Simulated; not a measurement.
# 2H-VSe2 monolayer in a perpendicular field, part 2 of 2

What dipole does a perpendicular field induce in the 2H-VSe2 monolayer, and does the gap follow? A positive field points along +c.

Plane-wave DFT, PBE-D3(BJ), built-in PAW.

So far. Step 2 (Relaxing the slab): The lattice constant a goes from 3.330 to 3.294 Å.

**3. Atoms held, field 0**

A sawtooth potential applies the field, turning back in the middle of the vacuum. With the dipole correction the typed value is the field outside the slab. The induced dipole is small, so the SCF threshold is tight.

The cell differs from the one that the last finished run ended in (c 37.992 → 21.205 Å).

The input, input.yaml:

```yaml
crystal:
  lattice:
    - [3.2944212794, 0.0, 0.0]
    - [-1.6472106397, 2.8530525187, 0.0]
    - [0.0, 0.0, 21.2049010001]
  atoms:
    - { symbol: Se, position: [0.3333333333, 0.6666666667, 0.4244301824], spin: -0.05 }
    - { symbol: V, position: [0.0, 0.0, 0.5], spin: 0.88 }
    - { symbol: Se, position: [0.3333333333, 0.6666666667, 0.5755698176], spin: -0.05 }
magnetization:
  spin_polarized: true
kpoints:
  mp_grid: { grid: [18, 18, 1] }
  band_path:
    path: [[0, 0, 0], [0.5, 0, 0], [0.33333333, 0.33333333, 0], [0, 0, 0]]
    npoints: 16
hamiltonian:
  xc: pbe
  dispersion: d3bj
scf:
  occupations: { method: fermi_dirac, width: 0.02585 }
  convergence: { dr2_threshold: 1.0e-10 }
efield:
  axis: 3
  dipole_correction: true
  ramp_position: 0.97
  ramp_width: 0.06
  amplitude: 0
output:
  dos: { projected: true, e_range: [-6, 5] }
  write_potential: true
  write_density: true
  volumetric_format: npy
  elf: true
```

On the command line:

```bash
> dft run input.yaml --threads 2 --pin off --max-ram 3072MiB --backend cpu --events-out ev --progress --plain --runs-dir out
```

Numbers of over 12 decimals in the logs are rounded to 6 here.

The program printed:

```text
[...]
Crystal: 3 atoms, lattice volume = 199.308 Å³
Basis set: ecut = 420 eV, 3983 PW (Γ)
Bands: 28, of which v1, the nominal top of the filled ones, is band 23 counted from 1 (22 counted from 0)
Symmetry: 6 space group operations
k-points: 37 of 324 (time reversal used)
[...]
Starting moments: Σ|m| = 0.98 μB on 3 of 3 sites
[...]
SCF iter   1: F=—  HF=-13852.759126 eV  |F-HF|=—  |Δ(HF+E_count)|=         —  Δρ=1.54e-2 (↑1.54e-2 ↓9.79e-3)  dr2=1.61e0  dr2_m=1.05e-1  M=0.485 μB ∫|m|=0.559 μB  β_m=0.79  ethr=3.10e-3  p=0.000 e·Å  D=5.31e-14 V/Å  ΔV_dip=-0.00 eV  dr2_dipole=4.71e-9  V_vac-E_F(+/−)=6.08/6.08 eV  ⟨swp⟩=9.8  Hψ=10484  notcnv=0
[...]
efield: sawtooth ramp at fractional position 0.9700 (set: `efield.ramp_position`, or a place that a band, a saddle search or an elastic batch's reference lends), width 0.0600; the density the first Hamiltonian is built on has a dipole p = 0.000 e·Å; the dipole correction subtracts the counter field D = 5.31e-14 V/Å, which shifts the + side's vacuum level by -0.00 eV against the − side's; the planar-averaged density in the ramp window peaks in size at 6.3e-6 e/Å³
[...]
SCF iter   2: F=—  HF=-13852.971226 eV  |F-HF|=—  |Δ(HF+E_count)|=   2.12e-1  Δρ=6.57e-3 (↑6.57e-3 ↓5.86e-3)  dr2=3.28e-1  dr2_m=3.64e-3  M=0.531 μB ∫|m|=0.580 μB  β_m=0.40  ethr=3.10e-3  p=0.000 e·Å  D=3.31e-5 V/Å  ΔV_dip=-0.00 eV  dr2_dipole=3.97e-8  V_vac-E_F(+/−)=5.43/5.43 eV  ⟨swp⟩=2.0  Hψ=3334  notcnv=0  defer=74
density mixer auto → msr1: a metal under ldos (density of states about μ 1.12 of a free-electron gas's, 14 screened modes)
SCF iter   3: F=—  HF=-13853.483458 eV  |F-HF|=—  |Δ(HF+E_count)|=   5.12e-1  Δρ=7.30e-3 (↑5.39e-3 ↓7.30e-3)  dr2=4.23e-2  dr2_m=6.28e-2  M=0.773 μB ∫|m|=0.844 μB  β_m=0.70  ethr=7.30e-4  p=0.000 e·Å  D=1.50e-5 V/Å  ΔV_dip=-0.00 eV  dr2_dipole=1.36e-8  V_vac-E_F(+/−)=5.13/5.13 eV  ⟨swp⟩=2.0  Hψ=2874  notcnv=0  defer=74
[...]
SCF iter  13: F=-13853.664991 eV  HF=-13853.664991 eV  |F-HF|=1.82e-11  |Δ(HF+E_count)|=  5.93e-10  Δρ=8.14e-8 (↑7.21e-8 ↓8.14e-8)  dr2=3.01e-11  dr2_m=6.96e-12  M=0.997 μB ∫|m|=1.269 μB  ethr=1.00e-12  p=0.000 e·Å  D=3.15e-7 V/Å  ΔV_dip=-0.00 eV  dr2_dipole=5.19e-12  V_vac-E_F(+/−)=5.40/5.40 eV  ⟨swp⟩=9.9  Hψ=7661  notcnv=0
SCF 1 converged in 13 iterations: F = -13853.664991 eV  dr2 = 3.01e-11
[...]
NSCF: frozen V_eff on 49 k-points
efield: sawtooth ramp at fractional position 0.9700 (kept from the solve that this one continues, or follows in the run), width 0.0600; the density the first Hamiltonian is built on has a dipole p = 0.000 e·Å; the dipole correction subtracts the counter field D = 3.15e-7 V/Å, which shifts the + side's vacuum level by -0.00 eV against the − side's; the planar-averaged density in the ramp window peaks in size at 5.6e-6 e/Å³
SCF converged after 13 iterations
Magnetization: 0.9972 μB (22.9986 up, 22.0014 down)
Absolute magnetization: 1.2640 μB (∫|ρ↑−ρ↓|, with the PAW one-centre terms)
[...]
Per-site moments (μB) at R_I (Å): [(-0.045868, 1.025922), (0.894605, 1.025922), (-0.045868, 1.025922)]
Free energy (F): -13853.664991 eV
[...]
Internal energy: -13853.664673 eV  (E = F + TS)
E sigma→0 (E₀):  -13853.664832 eV
Entropy (-TS):   -0.000319 eV (-0.106 meV/atom)
Fermi energy:    -0.633066 eV
Dipole field:    D = -0.000003 V/Å  (p = -0.000003 e·Å, saw-weighted, corrected)
Work function:   Φ+ = 5.4048 eV   Φ− = 5.4047 eV
Levels:          The Fermi level and band energies are counted from a zero that moves with the ramp; work functions are not
[...]
--- Band table (eV; the first three rows and the last of 74) ---
  k-point 0 ↑: bands = [... 19 lower, -2.2471, -1.3751, -1.3751, -0.7983, 2.1084, 2.1084, 2.1790, 2.1790, ... 1 higher]
  k-point 1 ↑: bands = [... 19 lower, -2.3023, -1.4315, -1.3699, -0.8101, 1.9352, 1.9621, 2.1040, 2.1398, ... 1 higher]
  k-point 2 ↑: bands = [... 19 lower, -2.2377, -1.5856, -1.3996, -0.8557, 1.5106, 1.5804, 1.9003, 2.2212, ... 1 higher]
  k-point 36 ↓: bands = [... 19 lower, -3.6893, -3.6658, -1.9584, 0.2254, 1.2949, 1.8035, 2.1096, 3.0426, ... 1 higher]
```

Wall time 41 s (2 threads of Arm Neoverse V2, shared host); peak memory 0.73 GiB.

Numbers from this step:

| Quantity | Value |
| --- | --- |
| energy at zero smearing | -13853.6648 eV |
| total moment | 0.9972 μB |
| site moments | -0.04587, 0.8946, -0.04587 μB |
| dipole along the normal | -3.04e-6 e·Å |
| gap along the path | 0.1329 eV |
| ionisation energy, upper face | 5.455 eV |
| electron affinity, upper face | 5.322 eV |
| gap, the smaller of path and mesh | 0.1329 eV |

Running mean over a fixed 2.5 Å (it still follows the layers) of the planar mean; the ramp of the sawtooth is left out. The electron's electrostatic potential energy less the Fermi level by z:

```csv
z (Å),electron's electrostatic potential energy less the Fermi level (eV)
2.95,5.40
3.39,5.40
3.83,5.40
4.12,5.40
4.56,5.40
5.01,5.40
5.45,5.40
5.89,5.38
6.18,5.34
6.63,5.15
7.07,4.43
7.51,2.92
7.95,1.17
8.39,-0.624
8.69,-1.82
9.13,-3.86
9.57,-5.61
10.01,-6.32
10.46,-6.41
10.75,-6.41
11.19,-6.32
11.63,-5.61
12.07,-3.86
12.52,-1.82
12.81,-0.624
13.25,1.17
13.69,2.92
14.14,4.43
14.58,5.15
15.02,5.34
15.31,5.38
15.76,5.40
16.20,5.40
16.64,5.40
17.08,5.40
17.38,5.40
17.82,5.40
18.26,5.40
```

The density of states has structure finer than the step of the table below, so its rows give means over 0.2 eV, whole bins alone (the curve runs from -6 to 2.08 eV). Peaks (eV: height): total -4.35: 4.36, -3.41: 4.44, -3.22: 5.66, -1.40: 7.34, -1.26: 7.93, 1.25: 8.98, 2.02: 7.07; up -4.35: 2.79, -3.49: 2.82, -3.22: 2.89, -1.40: 6.41, -0.73: 2.26, -0.54: 3.02, 1.25: 8.98; down -4.24: 2.38, -3.22: 2.77, -1.92: 1.79, -1.26: 5.51, -1.07: 3.01, 0.40: 3.03, 2.02: 5.77.

The density of states by energy, zero at the Fermi level of the run, which the smearing sets inside the gap; means over each step; values in states/eV a cell:

```csv
energy (eV),total,up,down
-5.8,0,0,0
-5.6,0.155,0.155,0
-5.4,0.702,0.431,0.271
-5.2,1.03,0.588,0.437
-5.0,1.37,0.828,0.546
-4.8,1.92,1.05,0.862
-4.6,2.05,0.979,1.07
-4.4,3.45,1.94,1.51
-4.2,2.77,0.838,1.93
-4.0,1.10,0.501,0.599
-3.8,1.80,1.25,0.543
-3.6,2.79,1.75,1.04
-3.4,3.52,1.66,1.86
-3.2,2.26,0.815,1.45
-3.0,1.57,0.831,0.738
-2.8,1.80,0.947,0.856
-2.6,1.90,1.04,0.850
-2.4,2.21,1.21,0.997
-2.2,2.63,1.51,1.12
-2.0,2.72,1.28,1.44
-1.8,2.34,1.08,1.27
-1.6,2.43,1.49,0.934
-1.4,4.47,3.31,1.16
-1.2,5.11,2.01,3.10
-1.0,3.80,1.35,2.45
-0.8,3.04,1.41,1.63
-0.6,2.39,1.74,0.647
-0.4,1.95,1.78,0.173
-0.2,1.11,1.11,0
0.0,0.104,0.0686,0.0359
0.2,1.03,0,1.03
0.4,1.89,0,1.89
0.6,1.22,4.0e-4,1.22
0.8,1.29,0.441,0.853
1.0,1.34,1.34,0
1.2,3.28,3.28,0
1.4,1.99,1.99,0
1.6,1.07,1.07,0
1.8,1.09,1.09,0
```

Projected DOS per atom over height of the atomic layer and energy from the Fermi level. Layers: Se V Se from below.

Ten even steps from '_' (0.00 states/eV) to '@' (2.24 states/eV), each cell a mean:
```
..@@..
__--__
..@@..
__==__
__**__
__..__
__++__
::++::
**==**
******
--==--
--==--
--::--
--..--
==::==
==::==
::..::
++--++
--..--
::..::
______
______
```
Columns: height of the atomic layer (Å) from 9 to 12.2; rows upwards: energy from the Fermi level (eV) from -5.96 to 2.05.

Projected DOS per atom, spin up over height of the atomic layer and energy from the Fermi level. Layers: Se V Se from below.

Values in states/eV, 22 rows by 3 columns, each cell a mean:
```
0.29 0.78 0.29
0.22 0.86 0.22
0.28 2.04 0.28
0.03 0.46 0.03
0.00 0.00 0.00
0.00 0.05 0.00
0.14 1.15 0.14
0.31 1.04 0.31
0.51 0.44 0.51
0.80 0.97 0.80
0.33 0.49 0.33
0.40 0.61 0.40
0.36 0.39 0.36
0.34 0.22 0.34
0.30 0.21 0.30
0.67 0.42 0.67
0.30 0.15 0.30
0.60 0.37 0.60
0.38 0.24 0.38
0.28 0.16 0.28
0.14 0.07 0.14
0.00 0.00 0.00
```
Columns: height of the atomic layer (Å) from 9 to 12.2; rows upwards: energy from the Fermi level (eV) from -5.96 to 2.05.

Projected DOS per atom, spin down over height of the atomic layer and energy from the Fermi level. Layers: Se V Se from below.

Ten even steps from '0' (0.00 states/eV) to '9' (1.46 states/eV), each cell a mean:
```
090
000
000
030
090
020
000
212
646
434
222
222
212
212
424
313
202
424
212
101
000
000
```
Columns: height of the atomic layer (Å) from 9 to 12.2; rows upwards: energy from the Fermi level (eV) from -5.96 to 2.05.

Deep bands are left out, so band numbers here count from the lowest band kept and differ from the log's. Electronic bands along the path, in eV, zero at the Fermi level of the run, which the smearing sets inside the gap; # counts the bands kept:

```csv
point,up #5,up #6,up #7,up #8,down #4,down #5,down #6,down #7
Γ,-0.74,-0.74,-0.17,2.74,-1.14,-0.41,-0.41,0.87
halfway,-1.24,-1.18,-0.58,1.36,-1.28,-1.16,-0.84,0.40
M,-1.41,-0.76,-0.69,1.00,-1.91,-1.28,-0.63,0.11
halfway,-2.36,-1.42,-0.26,0.93,-2.47,-2.22,-1.28,0.59
K,-3.06,-1.50,-0.05,0.70,-3.06,-3.03,-1.33,0.86
halfway,-1.61,-0.89,-0.55,1.25,-2.05,-1.32,-0.84,0.41
Γ,-0.74,-0.74,-0.17,2.74,-1.14,-0.41,-0.41,0.87
```

Spin density in the ca plane at fractional y = 0.667, with atoms of Se within 0.2 Å of it.

Ten even steps from '0' (-0.018 e/Å³) to '9' (0.086 e/Å³), each cell a mean:
```
11111111111111111111122597321111111111111111
11111111111111111111122598321111111111111111
11111111111111111111112476311111111111111111
11111111111111111110001343210011111111111111
11111111111111111111000122100111111111111111
11111111111111111222300111002322211111111111
11111111111111111222200111001212111111111111
11111111111111111110001232100011111111111111
11111111111111111111012355210011111111111111
```
Columns run along c (16.0 Å, from fractional 0.08 to 0.84 of the cell), rows up along a (3.3 Å). Atoms in or near the plane, at fractional coordinates: Se at (0.42, 0.33), Se at (0.58, 0.33).

ELF in the ca plane at fractional y = 0.667, with atoms of Se within 0.2 Å of it. It is the smooth field of the valence electrons, not physical close to the nuclei.

Ten even steps from '0' (0.00) to '9' (0.89), each cell a mean:
```
00000000000000000123442111134432100000000000
00000000000000000012221111122211000000000000
00000000000000012456664111356665310000000000
00000000000000247888887412688888853100000000
00000000000002479997578523786689985310000000
00000000000002589994257524773279996410000000
00000000000002579996367524774489986310000000
00000000000001368998788523788899974200000000
00000000000000124678876311478877631000000000
```
Columns run along c (16.0 Å, from fractional 0.08 to 0.84 of the cell), rows up along a (3.3 Å). Atoms in or near the plane, at fractional coordinates: Se at (0.42, 0.33), Se at (0.58, 0.33).

Valence density in the ca plane at fractional y = 0.667, with atoms of Se within 0.2 Å of it. It is the smooth field of the valence electrons, not physical close to the nuclei.

Ten steps, logarithmic in the rise over the least value, from '0' (0 e/Å³) to '9' (30 e/Å³), each cell a mean:
```
00000000000000000000111111111100000000000000
00000000000000000000011111111000000000000000
00000000000000000011111111111110000000000000
00000000000000000123322111123321000000000000
00000000000000000136752111236752100000000000
00000000000000000258973111259973100000000000
00000000000000000248963111248863100000000000
00000000000000000124532111124432000000000000
00000000000000000011221111112211000000000000
```
Columns run along c (16.0 Å, from fractional 0.08 to 0.84 of the cell), rows up along a (3.3 Å). Atoms in or near the plane, at fractional coordinates: Se at (0.42, 0.33), Se at (0.58, 0.33).

The gap is 0.13 eV, with the valence edge 5.45 eV and the conduction edge 5.32 eV under the upper vacuum level.

**4. Atoms held, field 0.1 V/Å**

Changes to input.yaml since step 3:

```diff
@@ -27,5 +27,4 @@
   ramp_width: 0.06
-  amplitude: 0
+  amplitude: 0.1
 output:
-  dos: { projected: true, e_range: [-6, 5] }
   write_potential: true
@@ -33,2 +32 @@
   volumetric_format: npy
-  elf: true
```

The program printed:

```text
[...]
Crystal: 3 atoms, lattice volume = 199.308 Å³
Basis set: ecut = 420 eV, 3983 PW (Γ)
Bands: 28, of which v1, the nominal top of the filled ones, is band 23 counted from 1 (22 counted from 0)
Symmetry: 6 space group operations
k-points: 37 of 324 (time reversal used)
[...]
Starting moments: Σ|m| = 0.98 μB on 3 of 3 sites
[...]
k-point 1 ↑: bands = [... 19 lower, -2.3028, -1.4320, -1.3704, -0.8105, 1.9337, 1.9625, 2.1030, 2.1399, ... 1 higher]
  k-point 2 ↑: bands = [... 19 lower, -2.2382, -1.5861, -1.4002, -0.8561, 1.5095, 1.5804, 1.8998, 2.2208, ... 1 higher]
  k-point 36 ↓: bands = [... 19 lower, -3.6898, -3.6662, -1.9588, 0.2250, 1.2944, 1.8030, 2.1091, 3.0421, ... 1 higher]
[key lines of the parts left out:]
SCF converged after 13 iterations
Magnetization: 0.9972 μB (22.9986 up, 22.0014 down)
Free energy (F): -13853.666428 eV
Fermi energy:    -0.633515 eV
Dipole field:    D = 0.026083 V/Å  (p = 0.028729 e·Å, saw-weighted, corrected)
```

It took 41 s on 2 threads; peak memory 0.73 GiB.

The dipole is 0.0287 e·Å, and the gap 0.133 eV.

**5. Single point, field -0.1 V/Å**

Changes to input.yaml since step 4:

```diff
@@ -27,3 +27,3 @@
   ramp_width: 0.06
-  amplitude: 0.1
+  amplitude: -0.1
 output:
```

The program printed:

```text
[...]
Crystal: 3 atoms, lattice volume = 199.308 Å³
Basis set: ecut = 420 eV, 3983 PW (Γ)
Bands: 28, of which v1, the nominal top of the filled ones, is band 23 counted from 1 (22 counted from 0)
Symmetry: 6 space group operations
k-points: 37 of 324 (time reversal used)
[...]
Starting moments: Σ|m| = 0.98 μB on 3 of 3 sites
[...]
k-point 1 ↑: bands = [... 19 lower, -2.3028, -1.4320, -1.3704, -0.8105, 1.9337, 1.9625, 2.1030, 2.1399, ... 1 higher]
  k-point 2 ↑: bands = [... 19 lower, -2.2382, -1.5861, -1.4002, -0.8561, 1.5095, 1.5804, 1.8998, 2.2208, ... 1 higher]
  k-point 36 ↓: bands = [... 19 lower, -3.6898, -3.6662, -1.9588, 0.2250, 1.2944, 1.8030, 2.1091, 3.0421, ... 1 higher]
[key lines of the parts left out:]
SCF converged after 13 iterations
Magnetization: 0.9972 μB (22.9986 up, 22.0014 down)
Free energy (F): -13853.666428 eV
Fermi energy:    -0.633515 eV
Dipole field:    D = -0.026083 V/Å  (p = -0.028729 e·Å, saw-weighted, corrected)
```

Elapsed: 41 s, on 2 threads; peak memory 0.72 GiB.

The dipole is -0.0287 e·Å, and the gap 0.133 eV.

**6. Response, atoms held**

This step: plane-wave DFT, PBE-D3(BJ), built-in PAW; response to a field along the normal, atoms held.

The dipoles give the slope, and the difference of two potentials shows where the field is screened.

Numbers from this step:

* equivalent conductor thickness p/(ε₀AE): 5.531 Å
* distance between the outer atoms: 3.205 Å

Table of dipole of the cell by applied field:

```csv
applied field (V/Å),dipole of the cell (e·Å)
-0.1000,-0.0287
0.0000,-3.0e-6
0.1000,0.0287
```

The total moment stays at 0.997 μB for applied field from -0.1 to 0.1 V/Å.

Local field over the applied field, running mean. From the potentials at -0.1 and 0.1 V/Å; running mean over 2.5 Å. The local field over applied field by z:

```csv
z (Å),local field over applied field
4.12,0.999
4.42,0.999
4.86,0.996
5.15,0.993
5.60,0.982
5.89,0.968
6.18,0.943
6.63,0.875
6.92,0.803
7.22,0.712
7.66,0.560
7.95,0.455
8.39,0.299
8.69,0.204
8.98,0.130
9.42,0.0664
9.72,0.0484
10.01,0.0364
10.46,0.0221
10.75,0.0221
11.19,0.0364
11.49,0.0484
11.78,0.0664
12.22,0.130
12.52,0.204
12.81,0.299
13.25,0.455
13.55,0.560
13.99,0.712
14.28,0.803
14.58,0.875
15.02,0.943
15.31,0.968
15.61,0.982
16.05,0.993
16.35,0.996
16.79,0.999
17.08,0.999
```

Electrons, planar mean, per unit field. The induced electron density by z:

```csv
z (Å),induced electron density (e/Å³ per V/Å)
4.12,2.8e-6
4.42,5.6e-6
4.86,1.5e-5
5.15,3.0e-5
5.60,8.0e-5
5.89,1.5e-4
6.18,2.7e-4
6.63,6.5e-4
6.92,0.00112
7.22,0.00183
7.66,0.00322
7.95,0.00368
8.39,0.00208
8.69,8.9e-4
8.98,7.0e-4
9.42,8.3e-4
9.72,-5.0e-7
10.01,-9.9e-4
10.46,-3.6e-4
10.75,3.6e-4
11.19,9.9e-4
11.49,5.0e-7
11.78,-8.3e-4
12.22,-7.0e-4
12.52,-8.9e-4
12.81,-0.00208
13.25,-0.00368
13.55,-0.00322
13.99,-0.00183
14.28,-0.00112
14.58,-6.5e-4
15.02,-2.7e-4
15.31,-1.5e-4
15.61,-8.0e-5
16.05,-3.0e-5
16.35,-1.5e-5
16.79,-5.6e-6
17.08,-2.8e-6
```

By hand: between -0.1 and 0.1 V/Å the dipole changes by 0.05746 e·Å, a slope of 0.2873 e·Å²/V. A perfect conductor of thickness t has p = ε₀AEt, so t = 180.95 × 0.2873 / 9.399 = 5.53 Å (e/ε₀ = 180.95 V·Å, A in Å²).

The induced dipole is that of a conductor 5.53 Å thick.

**7. Outcome**

| Property | Result |
| --- | --- |
| gap without field | 0.133 eV |
| ionisation energy, upper face | 5.45 eV |
| electron affinity, upper face | 5.32 eV |
| equivalent conductor thickness, atoms held | 5.53 Å |

**Reading.** The induced dipole equals that of a perfect conductor 5.53 Å thick, while the outer atoms lie 3.20 Å apart; an out-of-plane ε follows only once a thickness t is chosen, by 1 − 1/ε = 5.53 Å / t. The gap stays within 0.01 eV of 0.13 eV over the fields run, up to 0.1 V/Å in size. Semilocal functionals give gaps that are too small, and excitons are not included. The magnetic order is the one reached from the typed start; other orders were not compared. Spin-orbit coupling is left out.

[Logs are printed without paths, hosts, clocks, repeated set-up lines and the standing remarks that a program may print on its own settings, such as how far it seeks lower states.]

[Hosts, paths, dates, database ids (printed as entryN), source tags and the programs' standing remarks are cut or masked in the printed files.]

[Maps of the electrostatic potential energy from the program leave out the sawtooth potential of an applied field or a dipole correction, so their vacuum need not be flat; planar profiles and work functions include it.]
